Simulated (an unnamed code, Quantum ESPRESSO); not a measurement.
## LuBi (Fm-3m): electron–phonon coupling with Quantum ESPRESSO

Wanted: phonons, linewidths and couplings of LuBi (Fm-3m) from a second program.

Program: the unnamed code and Quantum ESPRESSO 7.5. Level of theory: DFT PBEsol, scalar-relativistic, plane waves, PAW, in the first sound run; inputs show where later runs differ. Results are calculated unless marked as measured.

### 1. The structure

The structure is cubic, space group Fm-3m (No. 225). The conventional cell has a = 6.204 Å, b = 6.204 Å, c = 6.204 Å, α = 90.00°, β = 90.00°, γ = 90.00°. Nearest to Lu lie 6 Bi at 3.10 Å. Nearest to Bi lie 6 Lu at 3.10 Å. Farther neighbours are not listed.

### 2. Relaxation

Lattice constant and positions set the bands and the force constants, so the cell is relaxed first.

Contents of input.yaml:

```yaml
crystal:
  lattice:
    - [0.0, 3.1019669897, 3.1019669897]
    - [3.1019669897, 0.0, 3.1019669897]
    - [3.1019669897, 3.1019669897, 0.0]
  atoms:
    - { symbol: Lu, position: [0.5, 0.5, 0.5] }
    - { symbol: Bi, position: [0.0, 0.0, 0.0] }
kpoints:
  mp_grid: { grid: [8, 8, 8] }
hamiltonian:
  xc: pbesol
scf:
  occupations: { method: gaussian, width: 0.1 }
output:
  forces: true
  stress: true
  eigenvalues: true
relax:
  adjacent_minimum: "off"
  f_tol: 0.005
  max_steps: 80
  cell: { stress_tol: 0.05 }
```

Run with:

```
> dft run input.yaml --threads 4 --pin off --max-ram 8192MiB --backend cpu --events-out ev --progress --plain --runs-dir out
```

Numbers of over 12 decimals in the logs are rounded to 6 here.

What it wrote:

```text
[the first part of the log is left out]
  E_xc         = -366.775040
  E_vxc        = -402.001862  (∫ρ·V_xc dr)
  E_paw        = -17765.507959  (= ΣΔE_a)
  E_vpaw       = 62.240259  (= ΣTr[D̂ρ^β])
  E_aug_tail   = -0.000426  (compensation charges beyond the density's cutoff)
  E_ewald      = -5533.215370
  E_core_change = 1.281920  (= ΣΔE_core)
  E_smearing   = -0.002831  (= −TS)
  E_closure    = -0.000000  (closes the sum)
  Σ components = -26854.999187   (vs F -26854.999187, Δ=0.00e0)
--- Forces (eV/Å), atoms counted from 1 ---
  atom   1  Lu     0.00000000    -0.00000000    -0.00000000
  atom   2  Bi    -0.00000000     0.00000000    -0.00000000
  max |Σ_I F_I| component: 6.53e-28 eV/Å
--- Stress (GPa, compression-positive) ---
       -0.004470      -0.000000      -0.000000
       -0.000000      -0.004470      -0.000000
       -0.000000      -0.000000      -0.004470
  P = ⅓ Tr σ = -0.0045 GPa (-0.045 kbar)
--- Band table (eV; the first three rows and the last of 29) ---
  k-point 0: bands = ["-43.6540", "-14.3190", "-14.3190", "-14.3190", "-9.0117", "-9.0117", "-8.9467", "-8.9467", "-8.9467", "1.3125", "7.5703", "7.5703", "7.5703", "7.5795", "7.6073", "7.6073", "7.6073", "14.0859", "14.0859", "14.0859", "14.2617", "14.2617", "14.2617", "15.1211"]
  k-point 1: bands = ["-43.6539", "-14.3279", "-14.3224", "-14.3224", "-9.0053", "-9.0053", "-8.9452", "-8.9445", "-8.9445", "1.4695", "7.5689", "7.5748", "7.5748", "7.5813", "7.6051", "7.6051", "7.6074", "12.1560", "13.0802", "13.0802", "14.5010", "14.5526", "14.5526", "16.2491"]
  k-point 2: bands = ["-43.6535", "-14.3493", "-14.3307", "-14.3307", "-8.9899", "-8.9899", "-8.9417", "-8.9392", "-8.9392", "1.8950", "7.5679", "7.5857", "7.5865", "7.5865", "7.6001", "7.6001", "7.6078", "10.1802", "12.0898", "12.0898", "14.6223", "15.0238", "15.0238", "17.9004"]
  k-point 28: bands = ["-43.6527", "-14.3520", "-14.3520", "-14.3518", "-9.0100", "-8.9771", "-8.9372", "-8.9372", "-8.9210", "2.6843", "7.5814", "7.5891", "7.5891", "7.5968", "7.5972", "7.5972", "7.6135", "10.2791", "10.2791", "10.3392", "15.4156", "15.4990", "15.4990", "16.7935"]
--- Relaxed structure (4 steps of the walk, 4 accepted, 1 SCFs on fresh bases) ---
  F+E_penalty+E_count = -26854.99918676 eV   max|allowed force component| = 3.466e-28 eV/Å   (the final SCF, on the basis selected at the relaxed cell)
  cell:  # Å, volume = 57.7113 Å³
    - [0, 3.067211, 3.067211]
    - [3.067211, 0, 3.067211]
    - [3.067211, 3.067211, 0]
  atoms:
    - { symbol: Lu, position: [0.500000, 0.500000, 0.500000] }
    - { symbol: Bi, position: [0, 0, 0] }
```

It took 3.4 s on 4 threads of Arm Neoverse V2, shared host; peak memory 0.39 GiB; 12 s of CPU time.

Relaxation path:

```csv
step,energy less that of the first step (eV),largest force component (eV/Å),pressure (GPa),volume (Å³)
1,0.0000,0.0000,-1.93,59.70
2,-0.0075,0.0000,1.41,56.45
3,-0.0127,0.0000,-0.07,57.78
4,-0.0127,0.0000,0.00,57.71
5,-0.0123,0.0000,0.00,57.71
```

The log counts 1 steps on a newly chosen plane-wave basis, not all of them marked here; energy and pressure can jump at such steps.

```csv
"conventional cell, symmetrised",before,after,change
a (Å),6.204,6.134,-1.1 %
b (Å),6.204,6.134,-1.1 %
c (Å),6.204,6.134,-1.1 %
volume (Å³/atom),29.85,28.86,-3.3 %
```

Final coordinates:

```cif
data_structure
_symmetry_space_group_name_H-M 'P 1'
_symmetry_Int_Tables_number 1
_cell_length_a 4.3377
_cell_length_b 4.3377
_cell_length_c 4.3377
_cell_angle_alpha 60.000
_cell_angle_beta 60.000
_cell_angle_gamma 60.000
_cell_volume 57.71
loop_
_atom_site_label
_atom_site_type_symbol
_atom_site_fract_x
_atom_site_fract_y
_atom_site_fract_z
_atom_site_occupancy
Lu1 Lu 0.50000 0.50000 0.50000 1
Bi2 Bi 0.00000 0.00000 0.00000 1
```

Numbers from this step:

```yaml
pressure: -0.004470 GPa
volume_per_atom: 28.86 Å³
metallic_on_mesh: yes
gap_on_the_k_mesh: 0 eV
```

The largest force is now zero by symmetry and the largest stress component 0.0045 GPa, small enough for phonons.

### 3. Deformation potentials: PseudoDojo files, cutoff 1360.57 eV, Fermi–Dirac smearing of 0.1 eV

The exported deformation potentials allow the same Gaussian double-delta sums that other programs print.

This step: DFT PBEsol, scalar-relativistic, plane waves, PseudoDojo norm-conserving pseudopotentials (unnamed code).

Contents of input.yaml:

```yaml
crystal:
  lattice:
    - [0.0, 3.0672109723, 3.0672109723]
    - [3.0672109723, 0.0, 3.0672109723]
    - [3.0672109723, 3.0672109723, 0.0]
  atoms:
    - { symbol: Lu, position: [0.5, 0.5, 0.5] }
    - { symbol: Bi, position: [0.0, 0.0, 0.0] }
kpoints:
  mp_grid: { grid: [6, 6, 6] }
hamiltonian:
  xc: pbesol
  pseudopotentials: { kind: nc, accuracy: standard }
scf:
  occupations: { method: fermi_dirac, width: 0.1 }
  n_extra_bands: 14
output:
  eigenvalues: true
basis:
  ecutwfc: 1360.569
phonons:
  method: dfpt
  qmesh: [1, 1, 1]
  temperatures: { t_max: 1000, t_step: 50 }
  qpath:
    path:
      - [[0.0, 0.0, 0.0], [0.5, 0.0, 0.5], [0.625, 0.25, 0.625]]
      - [[0.375, 0.375, 0.75], [0.0, 0.0, 0.0], [0.5, 0.5, 0.5], [0.5, 0.25, 0.75], [0.5, 0.0, 0.5]]
    npoints: 10
  electron_phonon_deformation_potentials: { window_half_width: 2.5 }
```

What it wrote:

```text
Warning: basis.ecutwfc = 1360.569 eV is below the records' recommended 1360.569312 eV, and the density's cutoff is lower with it unless basis.ecutrho_ratio is high enough to keep the records' density cutoff: compare with a run at a higher cutoff
[...]
Crystal: 2 atoms, lattice volume = 57.711 Å³
Basis set: ecut = 1360.569 eV, 6615 PW (Γ), exchange–correlation on 108×108×108 points (8 copies of the dense FFT grid, shifted against one another)
Bands: 34, of which v1, the nominal top of the filled ones, is band 20 counted from 1 (19 counted from 0)
Symmetry: 48 space group operations
k-points: 30 of 216 (irreducible under 8 space group operations, time reversal used)
[...]
SCF iter   1: F=—  HF=-8931.295993 eV  |F-HF|=—  |Δ(HF+E_count)|=         —  Δρ=5.12e-2  dr2=1.80e0  ethr=3.10e-3  ⟨swp⟩=5.8  Hψ=4388  notcnv=0  defer=40
[...]
SCF iter   9: F=-8930.640260 eV  HF=-8930.640260 eV  |F-HF|=1.82e-12  |Δ(HF+E_count)|=  1.47e-10  Δρ=1.18e-7  dr2=1.18e-12  ethr=1.00e-12  ⟨swp⟩=14.1  Hψ=8200  notcnv=0
SCF 1 converged in 9 iterations: F = -8930.640260 eV  dr2 = 1.18e-12
k-points: 16 of 216
[...]
iter 1 solved again at ethr=5.04e-8 eV; its pass at ethr=3.10e-3 eV (dr2=2.02e-5 eV) is discarded
SCF iter   1: F=—  HF=-8930.640365 eV  |F-HF|=—  |Δ(HF+E_count)|=         —  Δρ=2.04e-6  dr2=4.01e-10  ethr=5.04e-8  ⟨swp⟩=5.0  Hψ=4355  notcnv=0
eigensolver tolerance schedule: the retry pair's looser diagonalisation over-reported the residual by 50310.87 of it (diagonalisation noise at 4.51 of the residual, at the tolerance the schedule requests for it); recorded, not acted on — ethr = c·dr2/N_el stays at c = 1.0e-1
[...]
SCF iter   2: F=—  HF=-8930.640260 eV  |F-HF|=—  |Δ(HF+E_count)|=   1.05e-4  Δρ=1.58e-6  dr2=3.67e-10  ethr=1.00e-12  ⟨swp⟩=4.8  Hψ=1507  notcnv=0
[...]
SCF iter   5: F=-8930.640260 eV  HF=-8930.640260 eV  |F-HF|=3.64e-12  |Δ(HF+E_count)|=  1.27e-11  Δρ=2.71e-7  dr2=6.05e-12  ethr=1.00e-12  ⟨swp⟩=3.9  Hψ=1913  notcnv=0
SCF 2 converged in 5 iterations: F = -8930.640260 eV  dr2 = 6.05e-12
phonons: the bands overlap, so this run is a metal and interpolates without the dipole-dipole term. If the crystal is really an insulator or semiconductor, its LO-TO splitting is missing
DFPT response loops at Γ: preconditioner auto → Kerker (q_TF=auto, 2.567 Å⁻¹) (partly filled bands, converged f_vac=0.000); β = 1.00, the filter's whole step (`scf.mixing.beta` (0.50) is not read by the response loops under this deck's `scf.mixing.preconditioner`; to damp them name `kerker` or `kerker_dos`, under which they read `scf.mixing.beta`, and type it under 1.00, their step now; both keys bind the ground state too); Broyden in place of MSR1
NSCF: frozen V_eff on 16 k-points
[...]
SCF converged after 9 iterations
Free energy (F): -8930.640260 eV
[...]
Internal energy: -8930.626027 eV  (E = F + TS)
E sigma→0 (E₀):  -8930.633144 eV
Entropy (-TS):   -0.014234 eV (-7.117 meV/atom)
Fermi energy:    13.558298 eV
[...]
--- Band table (eV; the first three rows and the last of 30) ---
  k-point 0: bands = [... 16 lower, 8.2586, 14.6601, 14.6601, 14.6601, 14.8374, 14.8374, 14.8374, 15.6963, ... 10 higher]
  k-point 1: bands = [... 16 lower, 8.2589, 12.0288, 13.2929, 13.2929, 15.0860, 15.2578, 15.2578, 17.3657, ... 10 higher]
  k-point 2: bands = [... 16 lower, 8.2594, 9.6943, 12.2014, 12.2014, 15.4452, 16.0163, 16.0163, 18.3562, ... 10 higher]
  k-point 29: bands = [... 16 lower, 8.2706, 10.4975, 11.2488, 11.3804, 15.0778, 15.9285, 16.8296, 17.3679, ... 10 higher]
--- Phonons (Γ-DFPT): 2 representative perturbations + reference, on 30 of 216 k-points (Σ response iterations 21) ---
  k mesh reduced under 8 symmetry operations, with k and −k counted as one. Each operation leaves every solved perturbation unchanged. A smaller set is not used because it would not reduce the number of displacements times k-points to solve
  ASR residual: 1.095e-4 → 0.000e0 eV/Å²; symmetrization residual: 1.445e-5 eV/Å²
  ASR residual per site (eV/Å²): 9.07e-5 1.10e-4
  Γ frequencies (cm⁻¹): 0.00 0.00 0.00 119.84 119.84 119.84
--- Phonons (arbitrary-q DFPT): 1 irreducible q on the 1×1×1 mesh ---
  q = [0.0000, 0.0000, 0.0000] (star 1, of the zone-centre solve; hermiticity 5.75e-6, symmetrization 1.85e-14): -0.00 -0.00 -0.00 119.84 119.84 119.84
  sum rule: each row above includes the acoustic sum rule's correction from the zone centre's row sums; it moved no ω² by more than (0.38 cm⁻¹)²
  mesh force constants: q→R imaginary residual 0.00e0; ASR residual 1.095e-4 → 0.000e0 eV/Å²; symmetrization residual 5.329e-15 eV/Å²
  interpolated dispersion: 62 rows × 6 modes
  density of states and harmonic sums: on the 17×17×17 q-mesh, interpolated from the force constants of a 1×1×1 supercell (no non-analytic term)
  largest difference from the sums on the solved wave vectors: F 6.65e-1 eV, S 9.23e-4 and C_V 2.58e-4 eV/K
  zero-point energy: 0.030693 eV/cell   skipped modes (ω ≤ 0): 3   left out of the sums: 1.02e-4 of the cell's modes: C_V's classical limit lies that fraction below 3 k_B per atom; for a crystal, a wire or a layer, F and S can be off by more, and a phonons.interpolated_qmesh denser along its periods is the remedy for the sampling
Electron–phonon deformation potentials of 1 wavevector written to <dir>
```

Run time: 45 s. Hardware: 4 threads; peak memory 2.8 GiB; 2.9 min of CPU time.

Allen's double-delta sum on the run's k mesh, delta = exp(-(x/sigma)^2)/(sigma sqrt(pi)); at the zone centre the sum is no linewidth. Double-delta sums:

```csv
q1,q2,q3,star,mode,omega (meV),"lambda_q, sigma 0.05 eV","lambda_q, sigma 0.1 eV","lambda_q, sigma 0.2 eV","lambda_q, sigma 0.3 eV","lambda_q, sigma 0.4 eV",half width at sigma 0.2 (meV),<D²> at sigma 0.2 ((eV/Å)²),nesting at sigma 0.2 (1/eV²)
0,0,0,1,1,-3.77e-7,-,-,-,-,-,1.41e-8,5.20e-7,0.791
0,0,0,1,2,-2.21e-7,-,-,-,-,-,1.41e-8,5.20e-7,0.791
0,0,0,1,3,-9.31e-8,-,-,-,-,-,1.41e-8,5.20e-7,0.791
0,0,0,1,4,14.86,7.02e-21,1.43e-17,1.72e-5,0.004986,0.03454,2.94e-6,1.09e-4,0.791
0,0,0,1,5,14.86,7.02e-21,1.43e-17,1.72e-5,0.004986,0.03454,2.94e-6,1.09e-4,0.791
0,0,0,1,6,14.86,7.02e-21,1.43e-17,1.72e-5,0.004986,0.03454,2.94e-6,1.09e-4,0.791
```

[end of part 1 of 3]

[Logs are printed without paths, hosts, clocks, repeated set-up lines and the standing remarks that a program may print on its own settings, such as how far it seeks lower states.]

[Hosts, paths, dates, database ids (printed as entryN), source tags and the programs' standing remarks are cut or masked in the printed files.]
